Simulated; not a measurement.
## Lattice dynamics of F-terminated Sn(111) slab, 1 bilayer

Task: relax F-terminated Sn(111) slab, 1 bilayer, then find its harmonic phonons.

Main program and level: unnamed code; DFT PBE, scalar-relativistic, plane waves, PAW.

## (1) Set-up

The cell holds 4 atoms: 2 F and 2 Sn. Its edges and angles: a = 4.589 Å, b = 4.589 Å, c = 17.837 Å, α = 90.0°, β = 90.0°, γ = 120.0°. Vacuum lies along c.

## (2) Relaxation, smearing width 0.01 eV

The cell and atoms are relaxed, since residual forces and stress would shift the frequencies.

The program solves this slab on a cell height of its own, 33.5 Å, in place of the one typed.

input.yaml reads:

```yaml
crystal:
  lattice:
    - [4.58912, 0.0, 0.0]
    - [-2.29456, 3.9743, 0.0]
    - [0.0, 0.0, 17.83675]
  atoms:
    - { symbol: F, position: [0.0, 0.0, 0.364416] }
    - { symbol: F, position: [0.333333, 0.666667, 0.635584] }
    - { symbol: Sn, position: [0.0, 0.0, 0.473741] }
    - { symbol: Sn, position: [0.333333, 0.666667, 0.526259] }
  periodic: [true, true, false]
kpoints:
  mp_grid: { grid: [9, 9, 1] }
hamiltonian:
  xc: pbe
scf:
  occupations: { method: gaussian, width: 0.01 }
output:
  forces: true
  stress: true
  eigenvalues: true
  write_density: true
  write_potential: true
  elf: true
  volumetric_format: npy
relax:
  adjacent_minimum: "off"
  f_tol: 0.005
  max_steps: 80
  cell: { stress_2d_tol: 0.02 }
```

On the command line:

```bash
$ dft run input.yaml --threads 8 --pin off --max-ram 14336MiB --backend cpu --events-out ev --progress --plain --runs-dir out
```

Numbers of over 12 decimals in the logs are rounded to 6 here.

What it wrote:

```text
Warning: crystal.periodic: the lattice vector that does not repeat stood 0.000° off the slab's normal, 17.837 Å along it as the deck builds it. The run solves the slab on a vector along the normal, 33.474 Å long, with every atom where it was (on the deck's vector they left 13.00 Å outside them, and the widest stretch free of ions among them is 1.95 Å). A fractional position that the run reports is one of the run's ce [...]
Warning: the atoms were moved onto the symmetric positions of the space group found under crystal.symmetry.tolerance 1.0e-5 (fractional; no operation is sought that the atoms, as they stand in a round, miss by more than twice it, and no atom is moved by as much as it), and the run uses the moved positions. Before a round's move an operation carried an atom to 2.29e-6 Å from where it should land, the largest such dist [...]
crystal.periodic: the lattice vector that does not repeat stood 0.000° off the slab's normal, 17.837 Å along it as the deck builds it. The run solves the slab on a vector along the normal, 33.474 Å long, with every atom where it was (on the deck's vector they left 13.00 Å outside them, and the widest stretch free of ions among them is 1.95 Å). A fractional position that the run reports is one of the run's cell, which [...]
Engine: dft, aarch64-unknown-linux-gnu
Pseudopotentials: kind: paw
Pseudopotential: F, paw, valence charge 7, recommended cutoff 420 eV (normal), F.paw
Pseudopotential: Sn, paw, valence charge 14, recommended cutoff 420 eV (normal), Sn.paw
Functional definition: PBE
  parameter kappa = 0.804
  parameter beta = 0.066725
  exchange = pbe_x(kappa = kappa, mu = beta*pi^2/3)
  correlation = pbe_c(beta = beta)
Crystal: 4 atoms, lattice volume = 610.508 Å³
Basis set: ecut = 420 eV, 11985 PW (Γ), exchange–correlation on 64×64×450 points (8 copies of the dense FFT grid, shifted against one another)
Bands: 26, of which v1, the nominal top of the filled ones, is band 21 counted from 1 (20 counted from 0)
Symmetry: 12 space group operations
Space group: P-3m1 (ITA 164), of the structure as read, at distance tolerance 8.5e-5 Å
k-points: 12 of 81
Non-local potential: F, projectors of the file, l = 0: 2, l = 1: 2, l = 2: 1
Non-local potential: Sn, projectors of the file, l = 0: 2, l = 1: 2, l = 2: 2, l = 3: 2
PAW form: soft (Blöchl's): semilocal exchange-correlation on the pseudo side does not see the compensation charge
PAW one-centre angular grid: F, 110 points (default); XC on 64 Gauss nodes
PAW one-centre angular grid: Sn, 590 points (default); XC on 64 Gauss nodes
Initial density: superposition of atomic densities (neutral atoms: chi_scale 0, normalization atom), corrected by the library's trained network
Initial wavefunctions: pseudopotential atomic-orbital guess
Functional: x = pbe(κ = 0.804, μ = 0.219515), c = pbe(β = 0.066725)
SCF iter   1: F=—  HF=-13664.648986 eV  |F-HF|=—  |Δ(HF+E_count)|=         —  Δρ=3.00e-3  dr2=1.04e-1  ethr=1.77e-3  ⟨swp⟩=16.3  Hψ=2456  notcnv=0
preconditioner: auto → Resta (q_TF=auto, 1.746 Å⁻¹)  ε∞=1.6  [insulator: Δε(μ)=0.235 eV  Ē_g=8.080 eV  σ=0.010 eV  W_gap=1.00  n_scr=60 (ndim 8)  ℏωp=6.4 eV  f_vac=0.814  D(μ)=0.00/eV (n_scr^D=0)  ε∞_Penn≈1.6  vacuum switching on, ρ_ref=4.7e-3 e/Å³]
SCF iter   2: F=—  HF=-13664.627002 eV  |F-HF|=—  |Δ(HF+E_count)|=   2.20e-2  Δρ=2.84e-3  dr2=3.43e-2  ethr=2.48e-4  ⟨swp⟩=5.2  Hψ=871  notcnv=0  defer=12
SCF iter   3: F=—  HF=-13664.619540 eV  |F-HF|=—  |Δ(HF+E_count)|=   7.46e-3  Δρ=6.18e-4  dr2=4.29e-3  ethr=8.16e-5  ⟨swp⟩=2.8  Hψ=610  notcnv=0  defer=12
SCF iter   4: F=—  HF=-13664.618458 eV  |F-HF|=—  |Δ(HF+E_count)|=   1.08e-3  Δρ=1.62e-4  dr2=4.22e-4  ethr=1.02e-5  ⟨swp⟩=3.3  Hψ=526  notcnv=0  defer=12
SCF iter   5: F=—  HF=-13664.618428 eV  |F-HF|=—  |Δ(HF+E_count)|=   2.96e-5  Δρ=6.79e-5  dr2=1.84e-5  ethr=1.00e-6  ⟨swp⟩=3.0  Hψ=738  notcnv=0  defer=12
SCF iter   6: F=—  HF=-13664.618470 eV  |F-HF|=—  |Δ(HF+E_count)|=   4.15e-5  Δρ=1.31e-5  dr2=7.61e-7  ethr=4.39e-8  ⟨swp⟩=3.0  Hψ=643  notcnv=0  defer=12
iter 7 did not close the SCF: its close was put off until two iterations running show no level that it waits for move by more than its bar (scf_convergence_deferred on its scf_iter line)
SCF iter   7: F=-13664.618470 eV  HF=-13664.618470 eV  |F-HF|=1.69e-8  |Δ(HF+E_count)|=   3.53e-8  Δρ=3.08e-6  dr2=2.80e-8  ethr=2.38e-10  ⟨swp⟩=26.8  Hψ=3551  notcnv=0
iter 8 did not close the SCF: its close was put off until two iterations running show no level that it waits for move by more than its bar (scf_convergence_deferred on its scf_iter line)
SCF iter   8: F=-13664.618470 eV  HF=-13664.618470 eV  |F-HF|=8.06e-10  |Δ(HF+E_count)|=   2.84e-8  Δρ=5.47e-7  dr2=1.45e-9  ethr=6.67e-11  ⟨swp⟩=10.5  Hψ=2380  notcnv=0
SCF iter   9: F=-13664.618470 eV  HF=-13664.618470 eV  |F-HF|=5.28e-11  |Δ(HF+E_count)|=  7.82e-11  Δρ=8.26e-8  dr2=5.16e-11  ethr=3.46e-12  ⟨swp⟩=8.6  Hψ=2212  notcnv=0
SCF 1 converged in 9 iterations: F = -13664.618470 eV  dr2 = 5.16e-11
  greatest PAW one-centre occupation: 0.992 electrons in one spin orbital (limit 2), on the Sn atom at site 3 (counted from 0), in its partial waves of l = 2
relax step   1: F+E_penalty+E_count = -13664.61846971 eV  Δ(F+E_penalty+E_count) = +0.000e0 eV  max|allowed force component| = 4.698e-1 eV/Å  Δτ_max = 0.0000 Å  P = +2.679 N/m  Ω = 610.508 Å³  fix = [c, alpha, beta]  reactions: c +0.000 N/m  (9 SCF iters, dr2 threshold 1.00e-7 eV, accepted)
Crystal: 4 atoms, lattice volume = 643.829 Å³
Basis set: ecut = 420 eV, 12597 PW (Γ), exchange–correlation on 64×64×450 points (8 copies of the dense FFT grid, shifted against one another)
Initial density: handed on by an earlier stage of this run
Initial wavefunctions: those handed on with the density
iter 1 solved again at ethr=9.39e-4 eV; its pass at ethr=3.10e-3 eV (dr2=3.95e-1 eV) is discarded
SCF iter   1: F=—  HF=-13664.878817 eV  |F-HF|=—  |Δ(HF+E_count)|=         —  Δρ=1.30e-2  dr2=3.93e-1  ethr=9.39e-4  ⟨swp⟩=1.9  Hψ=2646  notcnv=0
preconditioner: auto → LDOS  [metal: Δε(μ)=0.000 eV  Ē_g=17.314 eV  σ=0.010 eV  W_gap=0.00  n_scr=72 (ndim 8)  ℏωp=9.0 eV  f_vac=0.830  D(μ)=2.79/eV (n_scr^D=8)  β→1.0]
SCF iter   2: F=—  HF=-13664.826486 eV  |F-HF|=—  |Δ(HF+E_count)|=   5.23e-2  Δρ=5.40e-3  dr2=1.08e-1  ethr=9.35e-4  ⟨swp⟩=4.2  Hψ=749  notcnv=0  defer=2
SCF iter   3: F=—  HF=-13664.792022 eV  |F-HF|=—  |Δ(HF+E_count)|=   3.45e-2  Δρ=1.94e-3  dr2=1.53e-2  ethr=2.56e-4  ⟨swp⟩=3.7  Hψ=837  notcnv=0  defer=11
[...]
relax step   6: F+E_penalty+E_count = -13664.90385476 eV  Δ(F+E_penalty+E_count) = +4.244e-6 eV  max|allowed force component| = 1.670e-4 eV/Å  Δτ_max = 0.0003 Å  P = +0.000 N/m  Ω = 699.857 Å³  energy of the carried Pulay correction = -2.669e-2 eV  fix = [c, alpha, beta]  reactions: c +0.000 N/m  (5 SCF iters, dr2 threshold 5.28e-9 eV, accepted)
relax step   7: F+E_penalty+E_count = -13664.97526675 eV  Δ(F+E_penalty+E_count) = -7.141e-2 eV  max|allowed force component| = 2.614e-3 eV/Å  Δτ_max = 0.0000 Å  P = +0.643 N/m  Ω = 699.857 Å³  fix = [c, alpha, beta]  reactions: c +0.000 N/m  stress off target by 6.43e-1 N/m on what of the cell is left free  SCF on the basis re-selected at this cell (its energy is not comparable with the rows above)  (10 SCF iters)
relax step   8: F+E_penalty+E_count = -13664.98436808 eV  Δ(F+E_penalty+E_count) = -9.101e-3 eV  max|allowed force component| = 1.486e-2 eV/Å  Δτ_max = 0.0150 Å  P = +0.226 N/m  Ω = 718.350 Å³  energy of the carried Pulay correction = -5.616e-3 eV  fix = [c, alpha, beta]  reactions: c +0.000 N/m  (6 SCF iters, dr2 threshold 4.00e-7 eV, accepted)
relax step   9: F+E_penalty+E_count = -13664.98206691 eV  Δ(F+E_penalty+E_count) = +2.301e-3 eV  max|allowed force component| = 5.495e-3 eV/Å  Δτ_max = 0.0058 Å  P = -0.034 N/m  Ω = 730.587 Å³  energy of the carried Pulay correction = -1.005e-2 eV  fix = [c, alpha, beta]  reactions: c -0.000 N/m  (6 SCF iters, dr2 threshold 5.78e-8 eV, accepted)
relax step  10: F+E_penalty+E_count = -13664.98269797 eV  Δ(F+E_penalty+E_count) = -6.311e-4 eV  max|allowed force component| = 6.015e-4 eV/Å  Δτ_max = 0.0003 Å  P = -0.001 N/m  Ω = 729.082 Å³  energy of the carried Pulay correction = -9.472e-3 eV  fix = [c, alpha, beta]  reactions: c -0.000 N/m  (6 SCF iters, dr2 threshold 1.89e-9 eV, accepted)
relax step  11: F+E_penalty+E_count = -13664.99320285 eV  Δ(F+E_penalty+E_count) = -1.050e-2 eV  max|allowed force component| = 1.044e-3 eV/Å  Δτ_max = 0.0000 Å  P = +0.039 N/m  Ω = 729.082 Å³  fix = [c, alpha, beta]  reactions: c +0.000 N/m  stress off target by 3.89e-2 N/m on what of the cell is left free  SCF on the basis re-selected at this cell (its energy is not comparable with the rows above)  (9 SCF iters)
relax step  12: F+E_penalty+E_count = -13664.99275527 eV  Δ(F+E_penalty+E_count) = +4.476e-4 eV  max|allowed force component| = 1.242e-3 eV/Å  Δτ_max = 0.0015 Å  P = +0.002 N/m  Ω = 731.081 Å³  energy of the carried Pulay correction = -5.220e-4 eV  fix = [c, alpha, beta]  reactions: c +0.000 N/m  (6 SCF iters, dr2 threshold 1.72e-9 eV, accepted)
iter 1 solved again at ethr=2.94e-7 eV; its pass at ethr=3.10e-3 eV (dr2=1.24e-4 eV) is discarded
SCF iter   1: F=—  HF=-13664.992651 eV  |F-HF|=—  |Δ(HF+E_count)|=         —  Δρ=1.04e-5  dr2=1.30e-7  ethr=2.94e-7  ⟨swp⟩=5.2  Hψ=3698  notcnv=0
preconditioner: auto → LDOS  [metal: Δε(μ)=0.000 eV  Ē_g=7.852 eV  σ=0.010 eV  W_gap=0.00  n_scr=72 (ndim 8)  ℏωp=5.8 eV  f_vac=0.832  D(μ)=2.79/eV (n_scr^D=8)  β→1.0]
SCF iter   2: F=—  HF=-13664.993246 eV  |F-HF|=—  |Δ(HF+E_count)|=   5.95e-4  Δρ=5.97e-6  dr2=9.98e-8  ethr=3.09e-10  ⟨swp⟩=5.0  Hψ=1020  notcnv=0
SCF iter   3: F=—  HF=-13664.993242 eV  |F-HF|=—  |Δ(HF+E_count)|=   3.66e-6  Δρ=2.37e-6  dr2=1.27e-8  ethr=2.38e-10  ⟨swp⟩=1.8  Hψ=378  notcnv=0
SCF iter   4: F=—  HF=-13664.993246 eV  |F-HF|=—  |Δ(HF+E_count)|=   3.59e-6  Δρ=2.31e-7  dr2=1.85e-10  ethr=3.03e-11  ⟨swp⟩=2.2  Hψ=574  notcnv=0
SCF iter   5: F=—  HF=-13664.993246 eV  |F-HF|=—  |Δ(HF+E_count)|=   2.02e-7  Δρ=9.13e-8  dr2=6.09e-11  ethr=1.00e-12  ⟨swp⟩=3.0  Hψ=694  notcnv=0
SCF iter   6: F=—  HF=-13664.993246 eV  |F-HF|=—  |Δ(HF+E_count)|=   1.05e-8  Δρ=3.19e-8  dr2=5.77e-12  ethr=1.00e-12  ⟨swp⟩=1.1  Hψ=313  notcnv=0
SCF iter   7: F=-13664.993246 eV  HF=-13664.993246 eV  |F-HF|=4.73e-10  |Δ(HF+E_count)|=   8.28e-9  Δρ=6.29e-9  dr2=9.38e-14  ethr=1.00e-12  ⟨swp⟩=10.9  Hψ=2098  notcnv=0
SCF 13 converged in 7 iterations: F = -13664.993246 eV  dr2 = 9.38e-14
relax step  13: F+E_penalty+E_count = -13664.99324623 eV  Δ(F+E_penalty+E_count) = -4.910e-4 eV  max|allowed force component| = 1.330e-3 eV/Å  Δτ_max = 0.0000 Å  P = +0.003 N/m  Ω = 731.081 Å³  fix = [c, alpha, beta]  reactions: c +0.000 N/m  stress off target by 3.48e-3 N/m on what of the cell is left free  SCF on the basis re-selected at this cell (its energy is not comparable with the rows above)  (7 SCF iters)
basis re-selected at this cell: Δ(F+E_penalty+E_count) = -4.910e-4 eV, ΔP = +0.002 N/m vs the last step (what re-selecting the basis moved, of the pressure what is left beyond the Pulay correction that the steps carried, after the strain that the cell walked since its last selection, with what the two solves' SCF thresholds leave and, on support functions, any second-order correction that the steps lacked; it is no m [...]
WARN: The output density's exchange-correlation potential varies sharply where the density is thin. Do not read a vacuum level from v_tot or v_xc, or from such a field of the output density. On a cell that repeats whose density bears no net charge and no dipole along the vacuum's axis use v_es (v_loc + v_h of the components); under efield.dipole_correction with no amplitude use v_es + v_field, which holds any externa [...]
SCF converged after 7 iterations
Free energy (F): -13664.993246 eV
Harris-Foulkes:  -13664.993246 eV  (|F-HF|=4.73e-10)
Internal energy: -13664.993107 eV  (E = F + TS)
E sigma→0 (E₀):  -13664.993177 eV
Entropy (-TS):   -0.000139 eV (-0.035 meV/atom)
Fermi energy:    -6.905856 eV
--- Per-component energies (eV) ---
  E_band       = -871.872535
  E_kinetic    = 782.768949
  E_local      = -54032.728084  (includes V_loc(G=0)·N_el)
  E_nonlocal   = 82.812711
  E_hartree    = 26767.197204
  E_xc         = -921.457105
  E_vxc        = -392.320402  (∫ρ·V_xc dr)
  E_paw        = -8676.204453  (= ΣΔE_a)
  E_vpaw       = -846.804225  (= ΣTr[D̂ρ^β])
  E_aug_tail   = 0.004094  (compensation charges beyond the density's cutoff)
  E_ewald      = 22332.613577
  E_smearing   = -0.000139  (= −TS)
  E_closure    = -0.000000  (closes the sum)
  Σ components = -13664.993246   (vs F -13664.993246, Δ=0.00e0)
--- Forces (eV/Å), atoms counted from 1 ---
  atom   1  F     -0.00000000    -0.00000000     0.00057409
  atom   2  F      0.00000000     0.00000000    -0.00057409
  atom   3  Sn    -0.00000000    -0.00000000    -0.00132982
  atom   4  Sn     0.00000000     0.00000000     0.00132982
  max |Σ_I F_I| component: 2.08e-17 eV/Å
--- 2D stress c σ (N/m, compression-positive) ---
        0.003476       0.000000       0.000000
        0.000000       0.003476       0.000000
        0.000000       0.000000       0.000000
  P = ½ c Tr σ = 0.0035 N/m
--- Band table (eV; the first three rows and the last of 12) ---
  k-point 0: bands = [... 17 lower, -10.1916, -10.1916, -7.7525, -6.9059, -6.9059, -5.0160, -3.5517, -3.5517, ... 1 higher]
  k-point 1: bands = [... 17 lower, -10.1900, -10.1761, -8.4106, -7.0441, -6.2461, -4.9103, -3.5604, -3.2262, ... 1 higher]
  k-point 2: bands = [... 17 lower, -10.1876, -10.1390, -9.1325, -7.3252, -5.6839, -4.6536, -3.1191, -2.3992, ... 1 higher]
  k-point 11: bands = [... 17 lower, -10.2119, -9.9151, -9.9151, -8.4309, -3.1412, -3.1412, -2.8090, -2.8090, ... 1 higher]
--- Relaxed structure (10 steps of the walk, 10 accepted, 3 SCFs on fresh bases) ---
  F+E_penalty+E_count = -13664.99324623 eV   max|allowed force component| = 1.330e-3 eV/Å   (the final SCF, on the basis selected at the relaxed cell)
  cell:  # Å, volume = 731.0806 Å³
    - [5.021884, 0, 0]
    - [-2.510942, 4.349079, 0]
    - [0, 0, 33.473511648]
  atoms:
    - { symbol: F, position: [-1.079059838590514e-17, -6.476300094654093e-17, 0.199884] }
    - { symbol: F, position: [0.333333, 0.666667, 0.332978] }
    - { symbol: Sn, position: [-1.0897004268749516e-17, -6.476300094654093e-17, 0.258533] }
    - { symbol: Sn, position: [0.333333, 0.666667, 0.274329] }
```

The job ended after 30 s (8 threads of Arm Neoverse V2, shared host; peak memory 1.5 GiB).

Step by step:

```
step  energy less that of the first step (eV)  largest force component (eV/Å)  volume (Å³)
   1                                   0.0000                          0.4698       610.51
   2                                  -0.1709                          0.1886       643.83
   3                                  -0.2812                          0.1517       693.38
   4                                  -0.2855                          0.0381       698.79
   5                                  -0.2854                          0.0092       699.83
   6                                  -0.2854                          0.0002       699.86
  7*                                  -0.3568                          0.0026       699.86
   8                                  -0.3659                          0.0149       718.35
   9                                  -0.3636                          0.0055       730.59
  10                                  -0.3642                          0.0006       729.08
 11*                                  -0.3747                          0.0010       729.08
  12                                  -0.3743                          0.0012       731.08
 13*                                  -0.3748                          0.0013       731.08
```

Relaxation steps marked * repeat the geometry before them on a plane-wave basis chosen anew for their cell, so energy and pressure can jump there.

The run keeps the 12 symmetry operations that it works with, so distortions that break them were not tested.

```
cell as run  before  after  change
      a (Å)   4.589  5.022  +9.4 %
      b (Å)   4.589  5.022  +9.4 %
```

The atoms that moved most (Å, along periodic axes as changes of fractional coordinates times the final cell, across vacuum about the mean position):

```
atom     dx     dy      dz  length
 Sn3  0.000  0.000   0.204   0.204
 Sn4  0.000  0.000  -0.204   0.204
  F2  0.000  0.000  -0.191   0.191
  F1  0.000  0.000   0.191   0.191
```

The relaxed structure:

```xyz
4
Lattice="5.0219 0.0000 0.0000 -2.5109 4.3491 0.0000 0.0000 0.0000 33.4735" Properties=species:S:1:pos:R:3
F     0.0000    0.0000    6.6908
F     0.0000    2.8994   11.1459
Sn    0.0000    0.0000    8.6540
Sn    0.0000    2.8994    9.1827
```

Numbers from this step:

| Quantity | Value |
| --- | --- |
| gap on the k-mesh | 0 eV |
| area per atom | 5.46 Å² |

ELF in the ac plane at fractional y = 0.667, with atoms of F and Sn within 0.2 Å of it. It is the smooth field of the valence electrons, not physical close to the nuclei.

Values, 24 rows by 14 columns, each cell a mean:
```
0.00 0.00 0.00 0.00 0.00 0.00 0.00 0.00 0.00 0.00 0.00 0.00 0.00 0.00
0.00 0.00 0.00 0.00 0.00 0.00 0.00 0.00 0.00 0.00 0.00 0.00 0.00 0.00
0.00 0.00 0.00 0.00 0.00 0.00 0.00 0.00 0.00 0.00 0.00 0.00 0.00 0.00
0.00 0.00 0.00 0.00 0.00 0.00 0.00 0.00 0.00 0.00 0.00 0.00 0.00 0.00
0.00 0.00 0.00 0.00 0.00 0.00 0.00 0.00 0.00 0.00 0.00 0.00 0.00 0.00
0.00 0.00 0.00 0.00 0.00 0.00 0.00 0.00 0.00 0.00 0.00 0.00 0.00 0.00
0.00 0.00 0.00 0.00 0.00 0.00 0.00 0.00 0.00 0.00 0.00 0.00 0.00 0.00
0.00 0.00 0.00 0.00 0.00 0.00 0.00 0.00 0.00 0.00 0.00 0.00 0.00 0.00
0.00 0.00 0.00 0.00 0.00 0.00 0.00 0.00 0.00 0.00 0.00 0.00 0.00 0.00
0.00 0.00 0.00 0.00 0.00 0.00 0.00 0.00 0.00 0.00 0.00 0.00 0.00 0.00
0.00 0.00 0.00 0.00 0.00 0.00 0.00 0.00 0.00 0.00 0.00 0.00 0.00 0.00
0.00 0.00 0.00 0.00 0.00 0.00 0.00 0.00 0.00 0.00 0.00 0.00 0.00 0.00
0.00 0.00 0.00 0.00 0.00 0.00 0.00 0.00 0.00 0.00 0.00 0.00 0.00 0.00
0.00 0.00 0.00 0.00 0.00 0.00 0.00 0.00 0.00 0.00 0.00 0.00 0.00 0.00
0.00 0.01 0.02 0.03 0.04 0.04 0.03 0.02 0.01 0.00 0.00 0.00 0.00 0.00
0.07 0.24 0.47 0.62 0.63 0.63 0.62 0.44 0.21 0.06 0.01 0.00 0.00 0.01
0.11 0.19 0.34 0.46 0.44 0.45 0.46 0.31 0.17 0.11 0.09 0.09 0.09 0.09
0.55 0.47 0.34 0.20 0.10 0.10 0.22 0.35 0.49 0.54 0.47 0.42 0.42 0.48
0.14 0.18 0.22 0.26 0.29 0.29 0.26 0.22 0.17 0.13 0.12 0.13 0.13 0.12
0.04 0.01 0.00 0.00 0.00 0.00 0.00 0.00 0.01 0.04 0.09 0.13 0.13 0.09
0.00 0.00 0.00 0.00 0.00 0.00 0.00 0.00 0.00 0.00 0.01 0.01 0.01 0.01
0.00 0.00 0.00 0.00 0.00 0.00 0.00 0.00 0.00 0.00 0.00 0.00 0.00 0.00
0.00 0.00 0.00 0.00 0.00 0.00 0.00 0.00 0.00 0.00 0.00 0.00 0.00 0.00
0.00 0.00 0.00 0.00 0.00 0.00 0.00 0.00 0.00 0.00 0.00 0.00 0.00 0.00
```
Columns run along a (5.0 Å), rows up along c (33.5 Å). Atoms in or near the plane, at fractional coordinates: F at (0.33, 0.33), Sn at (0.33, 0.27).

Valence density in the ac plane at fractional y = 0.667, with atoms of F and Sn within 0.2 Å of it. It is the smooth field of the valence electrons, not physical close to the nuclei.

Ten steps, logarithmic in the rise over the least value, from '_' (0.00 × 1e0 e/Å³) to '@' (7.44 × 1e0 e/Å³), each cell a mean:
```
____________________________
____________________________
____________________________
____________________________
____________________________
____________________________
____________________________
____________________________
____________________________
____________________________
____________________________
____________________________
____________________________
____________________________
____________________________
____--**%%%%++::____________
__..--**%%%%++--..__________
::--++%%@@@@##==::::........
____....::::....____________
____________________________
____________________________
____________________________
____________________________
____________________________
```
Columns run along a (5.0 Å), rows up along c (33.5 Å). Atoms in or near the plane, at fractional coordinates: F at (0.33, 0.33), Sn at (0.33, 0.27).

(Continued in part 2 of 3.)

[Logs are printed without paths, hosts, clocks, repeated set-up lines and the standing remarks that a program may print on its own settings, such as how far it seeks lower states.]

[Hosts, paths, dates, database ids (printed as entryN), source tags and the programs' standing remarks are cut or masked in the printed files.]
